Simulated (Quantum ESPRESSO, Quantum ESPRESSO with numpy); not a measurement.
## Band extrema and thermoelectric coefficients of Ca2SeO (invented, started as CuAu-ordered zincblende)

Wanted: the gap, valleys, effective masses and constant-relaxation-time transport of Ca2SeO (invented, started as CuAu-ordered zincblende).

Program: Quantum ESPRESSO 7.5. Level of theory: DFT PBEsol, scalar-relativistic, plane waves, GBRV ultrasoft pseudopotentials. Results are calculated unless marked as measured.

This is a report of a sequence of runs, with most program output left out.

### 1. The starting structure

The structure is tetragonal, space group P-4m2 (No. 115). Conventional cell: a = 4.311 Å, b = 4.311 Å, c = 6.097 Å, α = 90.00°, β = 90.00°, γ = 90.00°. Nearest to O lie 4 Ca at 2.64 Å. Nearest to Se lie 4 Ca at 2.64 Å. Nearest to Ca lie 2 O at 2.64 Å and 2 Se at 2.64 Å. Farther neighbours and most contacts between anions are not listed.

### 2. A first look on a coarse mesh

A coarse mesh with broad smearing shows cheaply whether there is a gap and how far the cell is from rest. The later settings follow from it.

probe.in

```
 &control
    calculation='scf',
    prefix='x',
    outdir='./tmp',
    pseudo_dir='./pseudo',
    tprnfor=.true.,
    tstress=.true.,
    verbosity='high',
 /
 &system
    ibrav=0,
    nat=4,
    ntyp=3,
    ecutwfc=45.0,
    ecutrho=270.0,
    occupations='smearing',
    smearing='gaussian',
    degauss=0.01,
 /
 &electrons
    conv_thr=1.0d-07,
    mixing_beta=0.7,
    electron_maxstep=100,
 /
ATOMIC_SPECIES
 O      15.9990  O.upf
 Se     78.9710  Se.upf
 Ca     40.0780  Ca.upf
CELL_PARAMETERS angstrom
     4.311100000    0.000000000    0.000000000
     0.000000000    4.311100000    0.000000000
     0.000000000    0.000000000    6.096820000
ATOMIC_POSITIONS crystal
 O      0.000000000   0.000000000   0.000000000
 Se     0.500000000   0.500000000   0.500000000
 Ca     0.000000000   0.500000000   0.250000000
 Ca     0.500000000   0.000000000   0.750000000
K_POINTS automatic
 4 4 4 0 0 0
```

On the command line:

```console
> OMP_NUM_THREADS=1 mpirun -n 4 pw.x -nk 4 -in probe.in > probe.out
```

Wall time 15 s (4 MPI ranks of Arm Neoverse V1, shared host); peak memory 0.15 GiB.

A gap read on the k-mesh alone can miss the band edges.

Numbers from this step:

| Quantity | Value |
| --- | --- |
| free energy | -3069.5400 eV |
| energy per atom | -767.3850 eV |
| volume per atom | 28.33 Å³ |
| pressure | -2.246 GPa |
| gap on the ground-state mesh | 2.179 eV |

Force by atom:

```tsv
atom	x (eV/Å)	y (eV/Å)	z (eV/Å)	size
O1	0.00	0.00	0.00	0.00
Se2	0.00	0.00	0.00	0.00
Ca3	0.00	0.00	-2.93	2.93
Ca4	0.00	0.00	2.93	2.93
```

The cell starts stretched (-2.2 GPa), and the mesh shows a gap of 2.18 eV.

### 3. Relaxing the structure

Gaps and masses hang on the geometry, which is therefore relaxed at this level first.

relax.in

```
 &control
    calculation='vc-relax',
    prefix='x',
    outdir='./tmp',
    pseudo_dir='./pseudo',
    tprnfor=.true.,
    tstress=.true.,
    forc_conv_thr=2.0d-05,
    etot_conv_thr=1.0d-07,
    nstep=40,
 /
 &system
    ibrav=0,
    nat=4,
    ntyp=3,
    ecutwfc=45.0,
    ecutrho=270.0,
    occupations='fixed',
    nbnd=18,
 /
 &electrons
    conv_thr=1.0d-11,
    mixing_beta=0.7,
    electron_maxstep=100,
 /
 &ions
 /
 &cell
    press_conv_thr=0.1,
 /
ATOMIC_SPECIES
 O      15.9990  O.upf
 Se     78.9710  Se.upf
 Ca     40.0780  Ca.upf
CELL_PARAMETERS angstrom
     4.311100000    0.000000000    0.000000000
     0.000000000    4.311100000    0.000000000
     0.000000000    0.000000000    6.096820000
ATOMIC_POSITIONS crystal
 O      0.000000000   0.000000000   0.000000000
 Se     0.500000000   0.500000000   0.500000000
 Ca     0.000000000   0.500000000   0.250000000
 Ca     0.500000000   0.000000000   0.750000000
K_POINTS automatic
 6 6 4 0 0 0
```

On the command line:

```console
> OMP_NUM_THREADS=1 mpirun -n 4 pw.x -nk 4 -in relax.in > relax.out
```

Run time: 10 min. Hardware: 4 MPI ranks; peak memory 0.15 GiB; 41 min of CPU time.

The steps of the relaxation (22 of 38):

```tsv
step	energy less that of the first step (eV)	largest force (eV/Å)	volume (Å³)
1	0.0000	2.9273	113.31
3	-0.7913	1.8739	109.39
5	-1.4097	0.3458	98.17
6	-1.4200	0.0974	98.71
8	-1.4263	0.0044	97.61
10	-1.4280	0.0260	96.68
12	-1.4289	0.0224	96.55
13	-1.4298	0.0206	96.47
15	-1.4332	0.0186	96.25
17	-1.4414	0.0333	95.69
19	-1.4708	0.1457	94.14
20	-1.5169	0.3130	92.39
22	-1.5581	0.8552	82.71
24	-1.6588	0.7394	85.79
26	-1.7594	0.4257	87.00
27	-1.8029	0.2436	87.58
29	-1.8460	0.0853	87.06
31	-1.8961	0.0185	84.51
33	-1.9037	0.0300	83.10
34	-1.9065	0.0117	82.66
36	-1.9070	0.0001	82.42
38	-1.9023	0.0000	82.42
```

```tsv
cell as run	before	after	change
a (Å)	4.311	4.569	+6.0 %
b (Å)	4.311	4.569	+6.0 %
c (Å)	6.097	3.948	-35.3 %
volume (Å³/atom)	28.33	20.60	-27.3 %
```

The atoms that moved most (Å, as changes of fractional coordinates times the final cell):

```tsv
atom	dx	dy	dz	length
Ca4	0.000	0.000	0.987	0.987
Ca3	0.000	0.000	-0.987	0.987
```

Numbers from this step:

| Quantity | Value |
| --- | --- |
| free energy | -3071.4433 eV |
| energy per atom | -767.8608 eV |
| volume per atom | 20.60 Å³ |
| pressure | -0.007667 GPa |
| gap on the ground-state mesh | 1.829 eV |

The relaxation ends with a largest force of 1.1e-5 eV/Å.

### 4. Ground state

The self-consistent density of the unstrained cell, on which its band runs build.

scf.in

```
 &control
    calculation='scf',
    prefix='x',
    outdir='./tmp',
    pseudo_dir='./pseudo',
    tprnfor=.true.,
    tstress=.true.,
 /
 &system
    ibrav=0,
    nat=4,
    ntyp=3,
    ecutwfc=45.0,
    ecutrho=270.0,
    occupations='fixed',
    nbnd=18,
 /
 &electrons
    conv_thr=1.0d-12,
    mixing_beta=0.7,
    electron_maxstep=100,
 /
ATOMIC_SPECIES
 O      15.9990  O.upf
 Se     78.9710  Se.upf
 Ca     40.0780  Ca.upf
CELL_PARAMETERS angstrom
     4.569271636    0.000000000    0.000000000
     0.000000000    4.569271636    0.000000000
     0.000000000    0.000000000    3.947503825
ATOMIC_POSITIONS crystal
 O      0.000000000   0.000000000   0.000000000
 Se     0.500000000   0.500000000   0.500000000
 Ca     0.000000000   0.500000000   0.000000000
 Ca     0.500000000   0.000000000   1.000000000
K_POINTS automatic
 6 6 4 0 0 0
```

On the command line:

```console
> OMP_NUM_THREADS=1 mpirun -n 4 pw.x -nk 4 -in scf.in > scf.out
```

Wall time 16 s (4 MPI ranks); peak memory 0.11 GiB; 65 s of CPU time.

At this level the gap is 1.83 eV on the k-mesh of the self-consistent run, which can miss the band edges.

### 5. Band mesh and path

A mesh of 12×12×14 points at fixed density shows where the extrema lie and feeds the interpolation.

nscf.in, as its differences from scf.in of step 4:

```diff
@@ -1,3 +1,4 @@
  &control
-    calculation='scf',
+  verbosity = 'high'
+    calculation='nscf',
     prefix='x',
@@ -5,6 +6,5 @@
     pseudo_dir='./pseudo',
-    tprnfor=.true.,
-    tstress=.true.,
  /
  &system
+  nbnd = 26
     ibrav=0,
@@ -15,5 +15,6 @@
     occupations='fixed',
-    nbnd=18,
  /
  &electrons
+  diago_full_acc = .true.
+  diago_thr_init = 1.0d-9
     conv_thr=1.0d-12,
@@ -36,2 +37,2 @@
 K_POINTS automatic
- 6 6 4 0 0 0
+ 12 12 14 0 0 0
```

On the command line:

```console
> OMP_NUM_THREADS=1 mpirun -n 4 pw.x -nk 4 -in nscf.in > nscf.out
```

Run time: 80 s. Hardware: 4 MPI ranks; peak memory 0.09 GiB; 5.3 min of CPU time.

This step gave:

```
gap on the band mesh : 1.829 eV
```

### 6. Bands along a path

Eigenvalues along a path through the zone show the dispersion between the points of the mesh.

A path through the symmetry points, for the eye.

bands.in, as its differences from nscf.in of step 5:

```diff
@@ -2,3 +2,3 @@
   verbosity = 'high'
-    calculation='nscf',
+    calculation='bands',
     prefix='x',
@@ -36,3 +36,12 @@
  Ca     0.500000000   0.000000000   1.000000000
-K_POINTS automatic
- 12 12 14 0 0 0
+K_POINTS crystal
+ 75
+   0.000000000  0.000000000  0.000000000 1
+   0.000000000  0.062500000  0.000000000 1
+   0.000000000  0.125000000  0.000000000 1
+   0.000000000  0.187500000  0.000000000 1
+   0.000000000  0.250000000  0.000000000 1
+   0.000000000  0.312500000  0.000000000 1
+   0.000000000  0.375000000  0.000000000 1
+   0.000000000  0.437500000  0.000000000 1
+      [... 67 more points cut here ...]
```

On the command line:

```console
> OMP_NUM_THREADS=1 mpirun -n 4 pw.x -nk 4 -in bands.in > bands.out
```

The job ended after 27 s (4 MPI ranks; peak memory 0.09 GiB; 1.8 min of CPU time).

Electronic bands along the path, in eV, zero at the Fermi or highest occupied level of the dense run; v1 is the highest filled band, c1 the lowest empty one:

```tsv
point	v4	v3	v2	v1	c1	c2	c3	c4
Γ	-0.86	-0.20	-0.20	0.00	1.83	3.09	3.21	3.50
halfway	-1.20	-0.96	-0.54	-0.30	2.32	3.62	3.90	4.62
X	-1.14	-1.07	-0.94	-0.54	2.93	4.12	4.77	4.93
halfway	-1.38	-1.31	-1.28	-0.66	3.52	4.40	5.22	5.58
M	-1.52	-1.52	-1.46	-0.77	4.33	4.33	4.94	5.62
halfway	-1.40	-1.12	-0.94	-0.50	2.79	4.26	4.53	5.32
Γ	-0.86	-0.20	-0.20	0.00	1.83	3.09	3.21	3.50
halfway	-1.54	-0.63	-0.44	-0.44	3.26	3.42	4.46	5.27
Z	-1.68	-0.97	-0.59	-0.59	3.45	5.63	5.63	5.78
halfway	-1.59	-1.22	-0.71	-0.48	3.86	4.99	5.37	5.57
R	-1.73	-1.49	-0.82	-0.20	4.31	4.38	4.46	5.65
halfway	-1.89	-1.54	-1.51	-0.72	3.85	4.01	4.86	5.64
A	-2.17	-1.64	-1.54	-1.54	3.52	3.52	5.05	5.60
halfway	-1.60	-1.41	-1.33	-0.57	3.86	4.84	4.91	5.82
Z	-1.68	-0.97	-0.59	-0.59	3.45	5.63	5.63	5.78
jump to X	-1.14	-1.07	-0.94	-0.54	2.93	4.12	4.77	4.93
halfway	-1.72	-1.32	-0.88	-0.49	4.02	4.51	4.98	4.99
R	-1.73	-1.49	-0.82	-0.20	4.31	4.38	4.46	5.65
jump to M	-1.52	-1.52	-1.46	-0.77	4.33	4.33	4.94	5.62
halfway	-2.02	-1.51	-1.51	-1.24	4.18	4.18	5.05	5.79
A	-2.17	-1.64	-1.54	-1.54	3.52	3.52	5.05	5.60
```

On this path the gap is direct, 1.83 eV, with the valence top at Γ and the conduction bottom at Γ.

### 7. Effective masses

The curvature is taken from levels at small steps around each extremum, in 13 directions and at two step lengths.

Edit bands.in of step 6 so:

```diff
@@ -37,11 +37,11 @@
 K_POINTS crystal
- 75
+ 159
    0.000000000  0.000000000  0.000000000 1
-   0.000000000  0.062500000  0.000000000 1
-   0.000000000  0.125000000  0.000000000 1
-   0.000000000  0.187500000  0.000000000 1
-   0.000000000  0.250000000  0.000000000 1
-   0.000000000  0.312500000  0.000000000 1
-   0.000000000  0.375000000  0.000000000 1
-   0.000000000  0.437500000  0.000000000 1
-      [... 67 more points cut here ...]
+   0.005817777  0.000000000  0.000000000 1
+   0.000000000  0.005817777  0.000000000 1
+   0.000000000  0.000000000  0.005026118 1
+   0.004113790  0.004113790  0.000000000 1
+   0.004113790 -0.004113790  0.000000000 1
+   0.004113790  0.000000000  0.003554002 1
+   0.004113790  0.000000000 -0.003554002 1
+      [... 151 more points cut here ...]
```

Run time: 54 s. Hardware: 4 MPI ranks; peak memory 0.09 GiB.

This step gave:

```
gap                             : 1.829 eV
least direct gap at the extrema : 1.829 eV
```

Principal masses from central differences at 0.008 and 0.03 1/Å; none where several bands meet, where no mass tensor could be fitted or where the gap at the point is too small for a parabola; 0.04 and 0.08 1/Å away from Γ, extrapolated to zero step, since the plane-wave count jumps with k. Band extrema:

```tsv
band	point	k1	k2	k3	valleys in the zone	degeneracy	E - E_VBM (eV)	direct gap there (eV)	m1 (m_e)	m2 (m_e)	m3 (m_e)	DOS mass of one valley (m_e)	conductivity mass (m_e)	non-parabolicity (1/eV)
conduction	Γ	0	0	0	1	1	1.829	1.829	0.177	0.739	0.739	0.459	0.359	-
valence	Γ	0	0	0	1	1	0	1.829	0.295	1.05	1.05	0.688	0.567	-
valence	R	0	-0.5	-0.5	2	1	-0.2022	4.512	0.704	1.13	1.6	1.09	1.03	-
```

Cartesian directions of the cell. Directional masses, by row:

```tsv
band	point	branch from the edge	offset from the edge (eV)	m along 100 (m_e)	m along 010 (m_e)	m along 001 (m_e)	m along 110 (m_e)	m along 101 (m_e)	m along 011 (m_e)	m along 111 (m_e)
conduction	Γ	1	0	0.739	0.739	0.177	0.738	0.286	0.286	0.359
valence	Γ	1	0	1.05	1.05	0.295	1.05	0.461	0.461	0.566
valence	R	1	0	0.704	1.6	1.13	0.978	0.869	1.33	1.03
```

Band alignment, in eV, zero at the valence-band maximum:

```tsv
	energy (eV)
conduction Γ	1.83
valence Γ	0.00
valence R	-0.20
```

The refined gap is 1.829 eV, within a few meV of the value on the ground-state mesh.

### 8. Boltzmann transport at constant relaxation time

The bands are interpolated by star functions and summed on a fine mesh. With rigid bands and one relaxation time τ, the Seebeck coefficient is free of τ and the conductivities scale with it.

This step: DFT PBEsol, scalar-relativistic, plane waves, GBRV ultrasoft pseudopotentials (Quantum ESPRESSO with numpy post-processing).

This step gave:

| Property | Result |
| --- | --- |
| hole density-of-states mass at 300 K | 0.798 m_e, all valleys |
| electron density-of-states mass at 300 K | 0.464 m_e, all valleys; rough where light |
| gap used | 1.829 eV |

Rigid bands, constant relaxation time; rows that the mesh does not resolve are left out; y agrees with x. Transport, by row, the first 40 of 48 rows:

```tsv
T (K)	doping (cm^-3, + holes)	mu - E_VBM (eV)	S x (uV/K)	S z (uV/K)	sigma/tau x (1/(Ω m s))	sigma/tau z (1/(Ω m s))	kappa_e/tau x (W/(m K s))	kappa_e/tau z (W/(m K s))	S² sigma/tau x (W/(m K² s))	S² sigma/tau z (W/(m K² s))	R_H, B along z (cm³/C)	Lorenz number (1e-8 V²/K²)	conductivity mass (m_e)	minority/majority carriers	mean S with tau ~ 1/DOS (uV/K)
300	-1.00e21	2.454	-17.3	-17	2.61e19	9.80e19	1.89e14	7.19e14	7.76e9	2.84e10	-0.00614	2.44	0.563	1.00e-43	-6
300	-3.00e20	2.14	-35.6	-33.2	9.08e18	3.62e19	6.53e13	2.60e14	1.15e10	3.99e10	-0.0208	2.39	0.467	6.50e-38	-16.3
300	-1.00e20	1.986	-66.3	-64	3.30e18	1.39e19	2.26e13	9.44e13	1.45e10	5.70e10	-0.0625	2.27	0.412	7.80e-35	-37.3
300	-3.00e19	1.895	-127.7	-126.2	1.04e18	4.50e18	6.52e12	2.77e13	1.70e10	7.16e10	-0.208	2.06	0.385	8.80e-33	-89.2
300	-1.00e19	1.846	-205	-203.6	3.55e17	1.54e18	2.08e12	8.90e12	1.49e10	6.37e10	-0.626	1.94	0.376	1.80e-31	-161
300	-3.00e18	1.807	-301.7	-300.1	1.07e17	4.66e17	6.09e11	2.62e12	9.77e9	4.20e10	-2.09	1.88	0.372	2.60e-30	-254.9
300	-1.00e18	1.776	-394.2	-392.5	3.59e16	1.56e17	2.01e11	8.69e11	5.58e9	2.40e10	-6.27	1.86	0.371	2.60e-29	-346.5
300	-1.00e17	1.716	-591.7	-589.8	3.59e15	1.56e16	2.01e10	8.66e10	1.26e9	5.44e9	-62.7	1.85	0.371	2.70e-27	-543.6
300	1.00e17	0.134	677.1	646	2.17e15	5.93e15	1.44e10	2.78e10	9.96e8	2.47e9	63.7	1.84	0.823	2.70e-27	590
300	1.00e18	0.0741	479.4	448.1	2.17e16	5.90e16	1.44e11	2.77e11	4.98e9	1.19e10	6.37	1.84	0.826	2.60e-29	392.3
300	3.00e18	0.0449	386.2	354.6	6.48e16	1.75e17	4.34e11	8.29e11	9.67e9	2.21e10	2.12	1.85	0.831	2.80e-30	299.2
300	1.00e19	0.0109	287.5	254.8	2.14e17	5.66e17	1.45e12	2.73e12	1.77e10	3.67e10	0.637	1.89	0.851	2.30e-31	200.8
300	3.00e19	-0.0252	205.3	170.1	6.26e17	1.56e18	4.41e12	7.94e12	2.64e10	4.51e10	0.213	1.99	0.902	1.90e-32	119.3
300	1.00e20	-0.0781	134.8	93.6	1.97e18	4.09e18	1.53e13	2.39e13	3.58e10	3.58e10	0.0641	2.26	1.05	7.30e-34	47.7
300	3.00e20	-0.147	105.4	54.3	5.45e18	7.84e18	4.86e13	5.75e13	6.06e10	2.32e10	0.022	2.75	1.35	1.70e-35	2.7
300	1.00e21	-0.236	97.2	59.5	1.80e19	1.49e19	1.38e14	1.15e14	1.70e11	5.27e10	0.00814	2.56	1.66	1.60e-37	-4.6
600	-1.00e21	2.45	-34.5	-34.5	2.58e19	9.77e19	3.68e14	1.40e15	3.07e10	1.16e11	-0.00614	2.39	0.566	2.00e-22	-12.9
600	-3.00e20	2.132	-69.5	-65.3	8.99e18	3.56e19	1.22e14	4.84e14	4.34e10	1.52e11	-0.0208	2.27	0.473	3.10e-19	-34.9
600	-1.00e20	1.97	-122.9	-118.5	3.22e18	1.34e19	4.08e13	1.65e14	4.87e10	1.88e11	-0.0626	2.07	0.426	2.10e-17	-78.2
600	-3.00e19	1.863	-205.4	-201.7	1.01e18	4.26e18	1.18e13	4.85e13	4.24e10	1.73e11	-0.209	1.92	0.404	5.70e-16	-154.9
600	-1.00e19	1.792	-292.9	-289.4	3.40e17	1.45e18	3.88e12	1.59e13	2.91e10	1.21e11	-0.627	1.86	0.398	6.70e-15	-240.1
600	-3.00e18	1.725	-393.9	-390.5	1.02e17	4.37e17	1.15e12	4.75e12	1.59e10	6.66e10	-2.09	1.83	0.395	8.20e-14	-340.3
600	-1.00e18	1.666	-487.8	-484.4	3.42e16	1.46e17	3.84e11	1.58e12	8.14e9	3.42e10	-6.27	1.83	0.394	7.60e-13	-433.9
600	-1.00e17	1.547	-685.9	-682.5	3.42e15	1.46e16	3.84e10	1.58e11	1.61e9	6.80e9	-62.7	1.82	0.394	7.70e-11	-631.8
600	1.00e17	0.3429	849.3	766.2	1.90e15	3.35e15	3.66e10	3.57e10	1.37e9	1.97e9	69.8	2.54	1.18	7.70e-11	697.3
600	1.00e18	0.2237	651.2	568	1.90e16	3.35e16	3.66e11	3.56e11	8.05e9	1.08e10	6.98	2.54	1.18	7.70e-13	499.1
600	3.00e18	0.1666	557.1	473.8	5.69e16	9.99e16	1.10e12	1.07e12	1.77e10	2.24e10	2.33	2.54	1.19	8.50e-14	404.8
600	1.00e19	0.1032	455.5	371.8	1.89e17	3.28e17	3.65e12	3.54e12	3.92e10	4.53e10	0.7	2.56	1.2	7.50e-15	302.5
600	3.00e19	0.0434	366.6	282	5.63e17	9.40e17	1.08e13	1.04e13	7.57e10	7.48e10	0.235	2.59	1.23	7.90e-16	211.9
600	1.00e20	-0.028	280.2	193.9	1.84e18	2.74e18	3.50e13	3.27e13	1.44e11	1.03e11	0.0718	2.67	1.32	5.90e-17	120.3
600	3.00e20	-0.1037	220	135.1	5.31e18	6.23e18	9.53e13	8.34e13	2.57e11	1.14e11	0.0252	2.71	1.51	4.60e-18	51.7
600	1.00e21	-0.2012	167.9	101.5	1.69e19	1.33e19	2.50e14	1.77e14	4.76e11	1.37e11	0.00847	2.39	1.8	2.10e-19	8.5
900	-1.00e21	2.441	-51.1	-51.3	2.55e19	9.68e19	5.25e14	2.03e15	6.65e10	2.55e11	-0.00612	2.31	0.572	4.90e-15	-19.7
900	-3.00e20	2.118	-100.2	-95.6	8.83e18	3.48e19	1.71e14	6.75e14	8.87e10	3.18e11	-0.0208	2.15	0.483	1.10e-12	-55.4
900	-1.00e20	1.943	-166.7	-161.2	3.14e18	1.28e19	5.68e13	2.27e14	8.71e10	3.33e11	-0.0627	1.98	0.443	3.00e-11	-113.7
900	-3.00e19	1.814	-257.5	-252.2	9.69e17	4.03e18	1.68e13	6.71e13	6.42e10	2.56e11	-0.209	1.88	0.425	5.30e-10	-200.8
900	-1.00e19	1.718	-348	-342.8	3.26e17	1.36e18	5.55e12	2.22e13	3.95e10	1.60e11	-0.627	1.84	0.42	5.50e-9	-290.1
900	-3.00e18	1.62	-450.3	-445.1	9.82e16	4.10e17	1.66e12	6.66e12	1.99e10	8.13e10	-2.09	1.83	0.418	6.40e-8	-391.8
900	-1.00e18	1.534	-544.5	-539.4	3.28e16	1.37e17	5.53e11	2.22e12	9.71e9	3.99e10	-6.28	1.82	0.417	5.90e-7	-485.9
900	-1.00e17	1.355	-742.6	-737.6	3.28e15	1.37e16	5.58e10	2.22e11	1.81e9	7.46e9	-62.8	1.83	0.417	5.90e-5	-684.1
```

Mean of the diagonal. Seebeck coefficient against p-type doping:

```tsv
p-type doping (cm^-3)	300 K (μV/K)	600 K (μV/K)	900 K (μV/K)
1.0e17	667	822	934
1.0e18	469	624	736
3.0e18	376	529	641
1.0e19	277	428	538
3.0e19	194	338	446
1.0e20	121	251	348
3.0e20	88.4	192	268
1.0e21	84.7	146	194
```

The density of states has structure finer than the step of the table below, so its rows give means over 0.2 eV, whole bins alone (the curve runs from -1.5 to 3.32 eV). Peaks (eV: height): -0.84: 4.81, -0.54: 6.70.

Table of density of states by energy, zero at the valence-band maximum; means over each step:

energy (eV), density of states (states/eV/cell) and a bar:
```
     -1.4        7.8 ##############################
     -1.2        4.4 #################
     -1.0        3.8 ###############
     -0.8        4.3 #################
     -0.6        5.2 ####################
     -0.4        4.1 ################
     -0.2        0.8 ###
      0.0        0.0 
      0.2        0.0 
      0.4        0.0 
      0.6        0.0 
      0.8        0.0 
      1.0        0.0 
      1.2        0.0 
      1.4        0.0 
      1.6        0.0 
      1.8        0.0 
      2.0        0.1 
      2.2        0.2 #
      2.4        0.2 #
      2.6        0.3 #
      2.8        0.4 ##
      3.0        0.5 ##
      3.2        0.8 ###
```

Settings: bands on 12×12×14 points, 1445 star functions (5 a point), sums on 70×70×81; no shift of the gap.

The thermal density-of-states mass of electrons, 0.46 mₑ, agrees with 0.46 mₑ from the curvature and the valley count.

### 9. What came out

```yaml
gap: 1.829 eV, direct
valence_band_maximum: Γ
conduction_band_minimum: Γ
electron_masses_m: 0.177, 0.739, 0.739
hole_masses_m: 0.295, 1.05, 1.05
seebeck_coefficient_at_300_k_n_type_1e19_cm_minus3_x_y_z: -205, -205, -204 µV/K
seebeck_coefficient_at_300_k_p_type_1e19_cm_minus3_x_y_z: 288, 288, 255 µV/K
```

Ca2SeO (invented, started as CuAu-ordered zincblende) has a direct gap of 1.83 eV at this level, from Γ to Γ, with conductivity masses of 0.36 mₑ (from the curvature) for electrons and 0.57 mₑ for holes. The conduction valley is strongly anisotropic: its heaviest mass is 4.2 times its lightest. At 1e20 cm⁻³ and 300 K the power factor over τ is larger for holes, by a factor of 1.2; equal relaxation times are assumed, which favours heavy bands. Between 1e17 and 1e18 cm⁻³ the Seebeck coefficient of holes falls by 198 µV/K, the (k/e) ln 10 = 198 µV/K a decade of a non-degenerate gas. Semilocal functionals usually give gaps that are too small, and light masses that are too light along with them. Spin–orbit coupling is left out, which can shift and split bands of the heavier elements. The structure was built on a prototype and is not known to exist; its stability against other structures was not tested. The relaxation ended in space group P4/mmm.

[Launcher and loader lines and one remark on files are left out of these logs.]

[Logs are printed without paths, hosts, clocks, repeated set-up lines and the standing remarks that a program may print on its own settings, such as how far it seeks lower states.]

[Hosts, paths, dates, database ids (printed as entryN), source tags and the programs' standing remarks are cut or masked in the printed files.]
